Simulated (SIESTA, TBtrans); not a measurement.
# 5 atomic layers of ZnSe(001), Se-terminated, between Fe(100) leads (relaxed at zero bias, lead layers held): electron transport

A study of how the conductance of 5 atomic layers of ZnSe(001), Se-terminated, between Fe(100) leads (relaxed at zero bias, lead layers held) changes with the level of theory. The current runs along the third cell vector; the first and last atoms are layers of the leads.

Method: PBE, numerical atomic orbitals (DZP), PseudoDojo norm-conserving files converted to PSML; other levels are named step by step, in the first sound run; inputs show where later runs differ, in SIESTA 5.4.2 and TBtrans 5.4.2.

## (1) Set-up

The cell holds 39 atoms: 34 Fe, 3 Se and 2 Zn. Cell: a = 4.002 Å, b = 4.002 Å, c = 31.772 Å, α = 90.0°, β = 90.0°, γ = 90.0°. Regions: left electrode layer, 12 atoms (12 Fe); scattering region, 15 atoms (10 Fe, 3 Se and 2 Zn); right electrode layer, 12 atoms (12 Fe). The structure's axis is c.

## (2) Relaxation with the leads held

The cell was put together by a script, and a conductance hangs on how the channel binds, so the channel relaxes first, in a cell of fixed length. The input lists the atoms that are held; the electrode layers are among them, since they must match the electrode run.

File RELAX.fdf:

```
SystemLabel RELAX
NumberOfAtoms 39
NumberOfSpecies 3
%block ChemicalSpeciesLabel
  1 26 Fe
  2 34 Se
  3 30 Zn
%endblock ChemicalSpeciesLabel
LatticeConstant 1.0 Ang
%block LatticeVectors
  4.002224 0.000000 0.000000
  0.000000 4.002224 0.000000
  0.000000 0.000000 31.771970
%endblock LatticeVectors
AtomicCoordinatesFormat Ang
%block AtomicCoordinatesAndAtomicSpecies
  0.000000 0.000000 0.707500 1
  2.001112 2.001112 0.707500 1
  2.001112 0.000000 2.122500 1
  0.000000 2.001112 2.122500 1
  0.000000 0.000000 3.537500 1
  2.001112 2.001112 3.537500 1
  2.001112 0.000000 4.952500 1
  0.000000 2.001112 4.952500 1
  0.000000 0.000000 6.367500 1
  2.001112 2.001112 6.367500 1
  2.001112 0.000000 7.782500 1
  0.000000 2.001112 7.782500 1
  0.000000 0.000000 9.197500 1
  2.001112 2.001112 9.197500 1
  2.001112 0.000000 10.612500 1
  0.000000 2.001112 10.612500 1
  0.000000 0.000000 12.272485 2
  2.001112 0.000000 13.725485 3
  2.001112 2.001112 15.178485 2
  0.000000 2.001112 16.631485 3
  0.000000 0.000000 18.084485 2
  2.001112 0.000000 19.744470 1
  0.000000 2.001112 19.744470 1
  0.000000 0.000000 21.159470 1
  2.001112 2.001112 21.159470 1
  2.001112 0.000000 22.574470 1
  0.000000 2.001112 22.574470 1
  0.000000 0.000000 23.989470 1
  2.001112 2.001112 23.989470 1
  2.001112 0.000000 25.404470 1
  0.000000 2.001112 25.404470 1
  0.000000 0.000000 26.819470 1
  2.001112 2.001112 26.819470 1
  2.001112 0.000000 28.234470 1
  0.000000 2.001112 28.234470 1
  0.000000 0.000000 29.649470 1
  2.001112 2.001112 29.649470 1
  2.001112 0.000000 31.064470 1
  0.000000 2.001112 31.064470 1
%endblock AtomicCoordinatesAndAtomicSpecies
%block DM.InitSpin
  1 2.50
  2 2.50
  3 2.50
  4 2.50
  5 2.50
  6 2.50
  7 2.50
  8 2.50
  9 2.50
  10 2.50
  11 2.50
  12 2.50
  13 2.50
  14 2.50
  15 2.50
  16 2.50
  22 2.50
  23 2.50
  24 2.50
  25 2.50
  26 2.50
  27 2.50
  28 2.50
  29 2.50
  30 2.50
  31 2.50
  32 2.50
  33 2.50
  34 2.50
  35 2.50
  36 2.50
  37 2.50
  38 2.50
  39 2.50
%endblock DM.InitSpin
XC.Functional GGA
XC.Authors PBE
PAO.BasisSize DZP
PAO.EnergyShift 0.01 Ry
PAO.SplitNorm 0.15
Mesh.Cutoff 200 Ry
ElectronicTemperature 1200 K
Spin polarized
MaxSCFIterations 100
SCF.MustConverge false
SCF.DM.Tolerance 0.001
SCF.H.Tolerance 0.01 eV
SCF.Mixer.Method Pulay
SCF.Mixer.Weight 0.1
SCF.Mixer.History 8
WriteMullikenPop 1
%block kgrid.MonkhorstPack
  3 0 0 0.0
  0 3 0 0.0
  0 0 1 0.0
%endblock kgrid.MonkhorstPack
MD.TypeOfRun Broyden
MD.Steps 14
MD.MaxForceTol 0.1 eV/Ang
MD.MaxDispl 0.15 Ang
Geometry.Must.Converge false
WriteForces true
WriteMDXmol true
%block Geometry.Constraints
  atom [1 -- 12]
  atom [28 -- 39]
%endblock Geometry.Constraints
```

On the command line:

```
$ OMP_NUM_THREADS=1 mpirun -n 4 siesta RELAX.fdf > relax.out
```

The log of the run:

```text
[set-up: chosen lines alone; mixer, timer, moment and ruler lines and repeats of a warning are left out throughout]
                           *  WELCOME TO SIESTA  *
reinit: Reading from file RELAX.fdf
reinit: System Label: RELAX
Semicore shell(s) with  8 electrons included in the valence for Fe
Semicore shell(s) with 10 electrons included in the valence for Se
Semicore shell(s) with  8 electrons included in the valence for Zn
%block PAO.Basis                 # Define Basis set
# WARNING: This information might be incomplete!
Fe                    5                    # Species label, number of l-shells
 n=3   0   1                         # n, l, Nzeta
   2.379
   1.000
 n=4   0   2                         # n, l, Nzeta
   6.575      4.796
   1.000      1.000
 n=3   1   1                         # n, l, Nzeta
   2.635
   1.000
 n=4   1   1                         # n, l, Nzeta
   6.575
   1.000
 n=3   2   2                         # n, l, Nzeta
   4.098      2.575
   1.000      1.000
Se                    4                    # Species label, number of l-shells
 n=4   0   2                         # n, l, Nzeta
   4.566      3.195
   1.000      1.000
 n=4   1   2                         # n, l, Nzeta
   5.831      4.139
   1.000      1.000
 n=3   2   1                         # n, l, Nzeta
   2.360
   1.000
 n=4   2   1                         # n, l, Nzeta
   5.831
   1.000
Zn                    5                    # Species label, number of l-shells
 n=3   0   1                         # n, l, Nzeta
   2.063
   1.000
 n=4   0   2                         # n, l, Nzeta
   5.524      3.917
   1.000      1.000
 n=3   1   1                         # n, l, Nzeta
   2.281
   1.000
 n=4   1   1                         # n, l, Nzeta
   5.524
   1.000
 n=3   2   2                         # n, l, Nzeta
   3.525      2.132
   1.000      1.000
%endblock PAO.Basis
siesta: System type = bulk
initatomlists: Number of atoms, orbitals, and projectors:     39   738   702
redata: Spin configuration                          = collinear
redata: Mesh Cutoff                                 =   200.0000 Ry
redata: Max. number of SCF Iter                     =      100
Total number of electrons:   632.000000
siesta: k-grid: Number of k-points = 5
  [ 1 -- 12 ]
  [ 28 -- 39 ]
                        Begin Broyden opt. move =      0
Attempting to read DM from file... Failed...
InitMesh: MESH = 36 x 36 x 288 = 373248
InitMesh: Mesh cutoff (required, used) =   200.000   223.617 Ry
[...]
iscf     Eharris(eV)        E_KS(eV)     FreeEng(eV)     dDmax    Ef(eV) dHmax(eV)
   scf:    1  -118040.534060  -130847.281558  -130848.702037  0.848813 -1.555360627.537451
   scf:    2  1420149.948357   353052.175010   353051.924874 97.683622  6.198320**********
   scf:    3    11962.115164  -109639.795498  -109640.883391 94.999689  0.644064693.047704
   scf:    4   -72966.815879  -122969.455740  -122971.141773  2.354546 -1.018375836.568843
   scf:    5  -135612.659047  -133214.523849  -133216.298326  0.775000 -1.674233352.816401
   scf:    6  -136956.269964  -136947.086312  -136948.350585  0.688329 -2.370229 79.966547
   scf:    7  -132380.131633  -135575.715543  -135577.197294  0.332095 -2.513583282.149787
   scf:    8  -136499.895345  -136863.719492  -136864.974110  0.404650 -2.834331 98.798845
   scf:    9  -136125.339003  -136954.365401  -136955.635299  0.371951 -3.136059 90.704681
   scf:   10  -136646.575857  -136850.321319  -136851.567537  0.132213 -3.255704121.425086
   scf:   11  -137163.192454  -137182.005910  -137183.205791  0.259338 -3.323357  8.657836
   scf:   12  -137178.676236  -137184.936735  -137186.138161  0.091017 -3.569869 12.161666
[... 143 or more further cycles, with the geometry moves between them ...]
   scf:    3  -137394.756658  -137192.361328  -137193.471954  0.836686 -3.922579  4.522338
   scf:    4  -137192.438057  -137192.746644  -137193.868945  0.021502 -3.919316  2.736409
   scf:    5  -137192.887209  -137192.917934  -137194.039117  0.005773 -3.919205  1.055794
   scf:    6  -137192.930724  -137192.932681  -137194.054997  0.002042 -3.918789  0.610222
   scf:    7  -137192.934183  -137192.934935  -137194.057375  0.001627 -3.918686  0.602357
   scf:    8  -137192.941811  -137192.938916  -137194.061696  0.000480 -3.918468  0.410265
   scf:    9  -137192.942783  -137192.941528  -137194.064440  0.000468 -3.918297  0.158867
   scf:   10  -137192.941947  -137192.941822  -137194.064832  0.000307 -3.918228  0.071422
   scf:   11  -137192.941879  -137192.941897  -137194.064938  0.000123 -3.918188  0.013386
   scf:   12  -137192.941859  -137192.941881  -137194.064942  0.000048 -3.918182  0.011007
   scf:   13  -137192.941941  -137192.941922  -137194.064930  0.000107 -3.918205  0.020583
   scf:   14  -137192.941904  -137192.941923  -137194.064944  0.000061 -3.918194  0.008291
SCF Convergence by DM+H criterion
max |DM_out - DM_in|         :     0.0000607859
max |H_out - H_in|      (eV) :     0.0082914478
SCF cycle converged after 14 iterations
[...]
siesta: E_KS(eV) =          -137192.9419
[...]
Max    0.078878    constrained
[...]
[... cut ...]
[...]
outcoor: Relaxed atomic coordinates (Ang):
[...]
siesta: Final energy (eV):
siesta:  Band Struct. =  -23035.952723
siesta:       Kinetic =   64812.351129
siesta:       Hartree =   98554.241472
siesta:         Edftu =       0.000000
siesta:       Eso     =       0.000000
siesta:    Ext. field =       0.000000
siesta:         Exch. =  -18609.449537
siesta:         Corr. =   -1057.728297
siesta:     Bulk bias =       0.000000
siesta:   Exch.-corr. =  -19667.177835
siesta:  Ion-electron = -265654.068686
siesta:       Ion-ion =  -15238.288003
siesta:       Ekinion =       0.000000
siesta: D3 dispersion =       0.000000
siesta:         Total = -137192.941923
siesta:         Fermi =      -3.918194
[...]
WARNING: BASIS_ENTHALPY and BASIS_HARRIS_ENTHALPY files are deprecated. They will be removed in future releases.
[...]
Job completed
Job completed
```

Run time: 23 min. Hardware: 4 MPI ranks of Arm Neoverse V1, shared host; peak memory 1.2 GiB.

The steps of the relaxation:

| step | energy less that of the first step (eV) |
| --- | --- |
| 1 | 0.0000 |
| 2 | -0.0215 |
| 3 | -0.0781 |
| 4 | -0.0797 |
| 5 | -0.0856 |

The atoms that moved most (Å):

| atom | dx | dy | dz | length |
| --- | --- | --- | --- | --- |
| Fe23 | 0.000 | 0.000 | 0.058 | 0.058 |
| Zn20 | 0.000 | 0.000 | -0.054 | 0.054 |
| Zn18 | 0.000 | 0.000 | 0.054 | 0.054 |
| Fe15 | 0.000 | 0.000 | -0.054 | 0.054 |
| Fe24 | 0.000 | 0.000 | 0.043 | 0.043 |
| Fe13 | 0.000 | 0.000 | -0.035 | 0.035 |
| Fe25 | 0.000 | 0.000 | 0.030 | 0.030 |
| Fe14 | 0.000 | 0.000 | -0.022 | 0.022 |

Final coordinates:

```xyz
39
Lattice="4.0022 0.0000 0.0000 0.0000 4.0022 0.0000 0.0000 0.0000 31.7720" Properties=species:S:1:pos:R:3 pbc="T T T"
Fe    0.0000    0.0000    0.7075
Fe    2.0011    2.0011    0.7075
Fe    2.0011    0.0000    2.1225
Fe    0.0000    2.0011    2.1225
Fe    0.0000    0.0000    3.5375
Fe    2.0011    2.0011    3.5375
Fe    2.0011    0.0000    4.9525
Fe    0.0000    2.0011    4.9525
Fe    0.0000    0.0000    6.3675
Fe    2.0011    2.0011    6.3675
Fe    2.0011    0.0000    7.7825
Fe    0.0000    2.0011    7.7825
Fe    0.0000    0.0000    9.1623
Fe    2.0011    2.0011    9.1755
Fe    2.0011    0.0000   10.5585
Fe    0.0000    2.0011   10.6281
Se    0.0000    0.0000   12.2897
Zn    2.0011    0.0000   13.7797
Se    2.0011    2.0011   15.1783
Zn    0.0000    2.0011   16.5772
Se    0.0000    0.0000   18.0721
Fe    2.0011    0.0000   19.7320
Fe    0.0000    2.0011   19.8020
Fe    0.0000    0.0000   21.2025
Fe    2.0011    2.0011   21.1896
Fe    2.0011    0.0000   22.5929
Fe    0.0000    2.0011   22.5927
Fe    0.0000    0.0000   23.9895
Fe    2.0011    2.0011   23.9895
Fe    2.0011    0.0000   25.4045
Fe    0.0000    2.0011   25.4045
Fe    0.0000    0.0000   26.8195
Fe    2.0011    2.0011   26.8195
Fe    2.0011    0.0000   28.2345
Fe    0.0000    2.0011   28.2345
Fe    0.0000    0.0000   29.6495
Fe    2.0011    2.0011   29.6495
Fe    2.0011    0.0000   31.0645
Fe    0.0000    2.0011   31.0645
```

This step gave:

| Property | Result |
| --- | --- |
| free energy | -137194.0649 eV |
| Fermi energy | -3.918 eV |
| orbitals | 738 |
| largest force component on a free atom | 0.07888 eV/Å |
| geometry steps | 6 |

Mulliken moment by element, in μB:

| element | atoms | mean | spread (r.m.s.) | least | largest |
| --- | --- | --- | --- | --- | --- |
| Fe | 34 | 2.31 | 0.20 | 2.20 | 2.85 |
| Se | 3 | 0.04 | 0.01 | 0.02 | 0.05 |
| Zn | 2 | 0.04 | 0.00 | 0.04 | 0.04 |

The atoms farthest from the mean of their element:

| atom | x, y, z (Å) | Mulliken moment (μB) |
| --- | --- | --- |
| Fe22 | 2.00, 0.00, 19.73 | 2.85 |
| Fe16 | 0.00, 2.00, 10.63 | 2.85 |
| Fe23 | 0.00, 2.00, 19.80 | 2.81 |
| Fe15 | 2.00, 0.00, 10.56 | 2.81 |
| Fe8 | 0.00, 2.00, 4.95 | 2.20 |
| Fe30 | 2.00, 0.00, 25.40 | 2.20 |
| Fe29 | 2.00, 2.00, 23.99 | 2.21 |
| Fe7 | 2.00, 0.00, 4.95 | 2.21 |

The path lists 5 of the run's 6 geometries; the energy of the last one is missing from the table. From the first geometry to the last the energy changes by -0.0882 eV.

## (3) Bulk run of the lead

This step: PBE, numerical atomic orbitals (DZP), PseudoDojo norm-conserving files converted to PSML; periodic bulk run (SIESTA 5.4.2).

System of this step: principal layer of the lead. The cell holds 12 atoms: 12 Fe. Cell: a = 4.002 Å, b = 4.002 Å, c = 8.490 Å, α = 90.0°, β = 90.0°, γ = 90.0°. The structure's axis is c.

First the electrode alone: a periodic run of one principal layer, saved for the self-energies. Its Fermi level is the reference for all that follows.

File ELEC.fdf:

```
SystemLabel ELEC
NumberOfAtoms 12
NumberOfSpecies 3
%block ChemicalSpeciesLabel
  1 26 Fe
  2 34 Se
  3 30 Zn
%endblock ChemicalSpeciesLabel
LatticeConstant 1.0 Ang
%block LatticeVectors
  4.002224 0.000000 0.000000
  0.000000 4.002224 0.000000
  0.000000 0.000000 8.490000
%endblock LatticeVectors
AtomicCoordinatesFormat Ang
%block AtomicCoordinatesAndAtomicSpecies
  0.000000 0.000000 0.707500 1
  2.001112 2.001112 0.707500 1
  2.001112 0.000000 2.122500 1
  0.000000 2.001112 2.122500 1
  0.000000 0.000000 3.537500 1
  2.001112 2.001112 3.537500 1
  2.001112 0.000000 4.952500 1
  0.000000 2.001112 4.952500 1
  0.000000 0.000000 6.367500 1
  2.001112 2.001112 6.367500 1
  2.001112 0.000000 7.782500 1
  0.000000 2.001112 7.782500 1
%endblock AtomicCoordinatesAndAtomicSpecies
%block DM.InitSpin
  1 2.50
  2 2.50
  3 2.50
  4 2.50
  5 2.50
  6 2.50
  7 2.50
  8 2.50
  9 2.50
  10 2.50
  11 2.50
  12 2.50
%endblock DM.InitSpin
XC.Functional GGA
XC.Authors PBE
PAO.BasisSize DZP
PAO.EnergyShift 0.01 Ry
PAO.SplitNorm 0.15
Mesh.Cutoff 300 Ry
ElectronicTemperature 300 K
Spin polarized
MaxSCFIterations 200
SCF.MustConverge true
SCF.DM.Tolerance 0.0001
SCF.H.Tolerance 0.001 eV
SCF.Mixer.Method Pulay
SCF.Mixer.Weight 0.05
SCF.Mixer.History 10
WriteMullikenPop 1
%block kgrid.MonkhorstPack
  6 0 0 0.0
  0 6 0 0.0
  0 0 12 0.0
%endblock kgrid.MonkhorstPack
Diag.ParallelOverK true
TS.HS.Save true
TS.DE.Save true
```

On the command line:

```
$ OMP_NUM_THREADS=1 mpirun -n 4 siesta ELEC.fdf > periodic.lead.out
```

The log of the run:

```text
[set-up: chosen lines alone; mixer, timer, moment and ruler lines and repeats of a warning are left out throughout]
                           *  WELCOME TO SIESTA  *
reinit: Reading from file ELEC.fdf
reinit: System Label: ELEC
Semicore shell(s) with  8 electrons included in the valence for Fe
Semicore shell(s) with 10 electrons included in the valence for Se
Semicore shell(s) with  8 electrons included in the valence for Zn
%block PAO.Basis                 # Define Basis set
# WARNING: This information might be incomplete!
Fe                    5                    # Species label, number of l-shells
 n=3   0   1                         # n, l, Nzeta
   2.379
   1.000
 n=4   0   2                         # n, l, Nzeta
   6.575      4.796
   1.000      1.000
 n=3   1   1                         # n, l, Nzeta
   2.635
   1.000
 n=4   1   1                         # n, l, Nzeta
   6.575
   1.000
 n=3   2   2                         # n, l, Nzeta
   4.098      2.575
   1.000      1.000
Se                    4                    # Species label, number of l-shells
 n=4   0   2                         # n, l, Nzeta
   4.566      3.195
   1.000      1.000
 n=4   1   2                         # n, l, Nzeta
   5.831      4.139
   1.000      1.000
 n=3   2   1                         # n, l, Nzeta
   2.360
   1.000
 n=4   2   1                         # n, l, Nzeta
   5.831
   1.000
Zn                    5                    # Species label, number of l-shells
 n=3   0   1                         # n, l, Nzeta
   2.063
   1.000
 n=4   0   2                         # n, l, Nzeta
   5.524      3.917
   1.000      1.000
 n=3   1   1                         # n, l, Nzeta
   2.281
   1.000
 n=4   1   1                         # n, l, Nzeta
   5.524
   1.000
 n=3   2   2                         # n, l, Nzeta
   3.525      2.132
   1.000      1.000
%endblock PAO.Basis
siesta: System type = bulk
initatomlists: Number of atoms, orbitals, and projectors:     12   228   216
redata: Spin configuration                          = collinear
redata: Mesh Cutoff                                 =   300.0000 Ry
redata: Max. number of SCF Iter                     =      200
Total number of electrons:   192.000000
siesta: k-grid: Number of k-points = 240
Attempting to read DM from file... Failed...
InitMesh: MESH = 48 x 48 x 90 = 207360
InitMesh: Mesh cutoff (required, used) =   300.000   310.579 Ry
[...]
iscf     Eharris(eV)        E_KS(eV)     FreeEng(eV)     dDmax    Ef(eV) dHmax(eV)
   scf:    1   -40762.544081   -40880.024378   -40880.044632  0.476483 -2.216763 11.382260
   scf:    2   -40898.019531   -40889.247232   -40889.270209  0.043754 -2.578233  9.795123
   scf:    3   -40921.510044   -40915.604597   -40915.634112  0.238028 -4.828814  0.719027
   scf:    4   -40915.301884   -40915.642905   -40915.673283  0.023553 -4.565821  0.839085
   scf:    5   -40916.151918   -40915.890375   -40915.919462  0.038022 -4.657958  0.258410
   scf:    6   -40915.930461   -40915.914715   -40915.943966  0.004598 -4.704179  0.086423
   scf:    7   -40915.912724   -40915.917021   -40915.946484  0.008987 -4.748558  0.094943
   scf:    8   -40915.920448   -40915.919675   -40915.948928  0.001899 -4.727437  0.006093
   scf:    9   -40915.919744   -40915.919717   -40915.948949  0.000374 -4.728398  0.003354
   scf:   10   -40915.919711   -40915.919714   -40915.948948  0.000023 -4.728473  0.003535
   scf:   11   -40915.919717   -40915.919715   -40915.948949  0.000012 -4.728468  0.003492
   scf:   12   -40915.919753   -40915.919735   -40915.948951  0.000126 -4.727093  0.000810
mix: Pulay -- inversion failed, > SVD [rank/size] 7 / 9
   scf:   13   -40915.919733   -40915.919734   -40915.948951  0.000009 -4.727110  0.000733
SCF Convergence by DM+H criterion
max |DM_out - DM_in|         :     0.0000090428
max |H_out - H_in|      (eV) :     0.0007326963
SCF cycle converged after 13 iterations
[...]
siesta: E_KS(eV) =           -40915.9197
[...]
Max    0.000000    constrained
[...]
siesta: Final energy (eV):
siesta:  Band Struct. =   -6998.887456
siesta:       Kinetic =   18810.430183
siesta:       Hartree =    9997.167216
siesta:         Edftu =       0.000000
siesta:       Eso     =       0.000000
siesta:    Ext. field =       0.000000
siesta:         Exch. =   -5493.551747
siesta:         Corr. =    -315.207046
siesta:     Bulk bias =       0.000000
siesta:   Exch.-corr. =   -5808.758793
siesta:  Ion-electron =  -39971.668689
siesta:       Ion-ion =  -23943.089651
siesta:       Ekinion =       0.000000
siesta: D3 dispersion =       0.000000
siesta:         Total =  -40915.919734
siesta:         Fermi =      -4.727110
[...]
WARNING: BASIS_ENTHALPY and BASIS_HARRIS_ENTHALPY files are deprecated. They will be removed in future releases.
[...]
Mulliken Atomic Populations:
Atom #   charge [q] valence [e]      Sz [e]  Species
     1     0.000000   16.000000    2.223468  Fe
     2     0.000000   16.000000    2.223468  Fe
     3     0.000000   16.000000    2.223468  Fe
     4    -0.000000   16.000000    2.223468  Fe
     5     0.000000   16.000000    2.223468  Fe
     6    -0.000000   16.000000    2.223468  Fe
     7     0.000000   16.000000    2.223468  Fe
     8    -0.000000   16.000000    2.223468  Fe
     9     0.000000   16.000000    2.223468  Fe
    10    -0.000000   16.000000    2.223468  Fe
    11    -0.000000   16.000000    2.223468  Fe
    12    -0.000000   16.000000    2.223468  Fe
-------------------------------------------
 Total    -0.000000               26.681613
[...]
Job completed
Job completed
```

Wall time 1.7 min (4 MPI ranks); peak memory 0.96 GiB.

Numbers from this step:

| Property | Result |
| --- | --- |
| free energy | -40915.9490 eV |
| Fermi energy | -4.727 eV |
| orbitals | 228 |
| largest coupling past the next principal layer | 0 eV |

Mulliken moment by atom:

```csv
atom,Mulliken moment (μB)
Fe1,2.22
Fe2,2.22
Fe3,2.22
Fe4,2.22
Fe5,2.22
Fe6,2.22
Fe7,2.22
Fe8,2.22
Fe9,2.22
Fe10,2.22
Fe11,2.22
Fe12,2.22
```

SIESTA lists orbital radii in bohr. The longest on the lead's atoms, 6.58 bohr, is 3.48 Å, so two such orbitals overlap up to 6.96 Å; the nearest atoms of layers two apart are 10.11 Å apart. The projectors of the pseudopotentials let the Hamiltonian reach a little farther than the overlap.

The open system couples each principal layer to its neighbours alone. The stored Hamiltonian has no element past the next layer.

[end of part 1 of 4]

[Logs are printed without paths, hosts, clocks, repeated set-up lines and the standing remarks that a program may print on its own settings, such as how far it seeks lower states.]

[Hosts, paths, dates, database ids (printed as entryN), source tags and the programs' standing remarks are cut or masked in the printed files.]

[The hand estimate by Mott's formula is printed only where it lies within 25 % of the full integral.]
